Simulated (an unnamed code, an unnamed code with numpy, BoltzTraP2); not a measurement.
# KNaF2 (invented, CuAu-ordered zincblende type): Seebeck coefficient, 300 K against p-type doping, fitted and tested on a withheld row

System: KNaF2 (invented, CuAu-ordered zincblende type), 1 Na, 1 K and 2 F in the cell, space group P-4m2. Cell as run: a = 3.872, b = 3.872, c = 5.418 Å, angles 90.0, 90.0, 90.0°, 4 atoms. From the study “Carriers in KNaF2 (invented, CuAu-ordered zincblende type)”.

Method: DFT PBEsol, scalar-relativistic, plane waves, PAW (unnamed code). Settings shared by all rows: cutoff 420 eV. Semilocal functionals usually give gaps that are too small, and light masses that are too light along with them. The structure was built on a prototype and is not known to exist; its stability against other structures was not tested.

Boltzmann transport in rigid bands with a constant relaxation time, without phonon drag. Mean of the diagonal.

Results; the value marked ? is withheld:

```csv
p-type doping (cm⁻³),"Seebeck coefficient, 300 K (μV/K)"
1.000e17,952.2
1.000e18,753.7
3.000e18,659.1
1.000e19,555.5
3.000e19,461.2
1.000e20,?
3.000e20,268.0
1.000e21,176.2
```

Q: Fit the rows given and predict the Seebeck coefficient, 300 K at p-type doping = 1.000e20 cm⁻³.

**Law.** For a non-degenerate semiconductor the Seebeck coefficient moves by (k/e) ln 10 = 198 μV/K for each decade of carriers, a straight line in log10 n. Only rows with |S| over 200 μV/K (a picked bound, near the onset of degeneracy) and past any maximum of |S| are used. In symbols, S = c0 + c1 log10 n, with Seebeck coefficient, 300 K in μV/K.

**Fit.** Least squares on 6 rows: the means are 18.7385 for log10 n and 608.283 for the value; the sums about the means are Sxx = 7.27229 and Sxy = -1432.58. So c1 = Sxy/Sxx = -196.992 and c0 = 608.283 − c1 × 18.7385 = 4299.62.

```csv
p-type doping (cm⁻³),log10 n,computed,fit,computed − fit
1.000e17,17,952.2,950.76,1.44
1.000e18,18,753.7,753.76,-0.06
3.000e18,18.477,659.1,659.80,-0.70
1.000e19,19,555.5,556.77,-1.27
3.000e19,19.477,461.2,462.81,-1.61
3.000e20,20.477,268.0,265.81,2.19
```

The slope is -197 μV/K a decade, 99 % of the non-degenerate 198.

**Prediction.** At p-type doping = 1.000e20 cm⁻³, log10 n = 20, so the law predicts 359.78 μV/K. The computed value is 358.9 μV/K, 0.88 below the prediction (0.2 % of it). The row lies between fitted rows, so this is an interpolation. The miss is smaller than the rms residual of the fit, 1.39.

Measured cost of this study's runs, whether or not they are used above (unnamed code, PBEsol, KNaF2, 4 atoms, k-mesh 6×6×4, cutoff 420 eV), all on 2 threads of Arm Neoverse V2, shared host:

| run | dense mesh | runs | wall time |
| --- | --- | --- | --- |
| SCF | – | 2 | 1.9 s each |
| cell relaxation | – | 3 | 8.8 to 21 s each |
| SCF, dense-mesh levels and bands, from a saved state | 16×16×12 | 1 | 23 s |
| SCF and states at listed k-points, from a saved state | – | 1 | 12 s |

[Launcher and loader lines and one remark on files are left out of these logs.]

[Logs are printed without paths, hosts, clocks, repeated set-up lines and the standing remarks that a program may print on its own settings, such as how far it seeks lower states.]

[Hosts, paths, dates, database ids (printed as entryN), source tags and the programs' standing remarks are cut or masked in the printed files.]
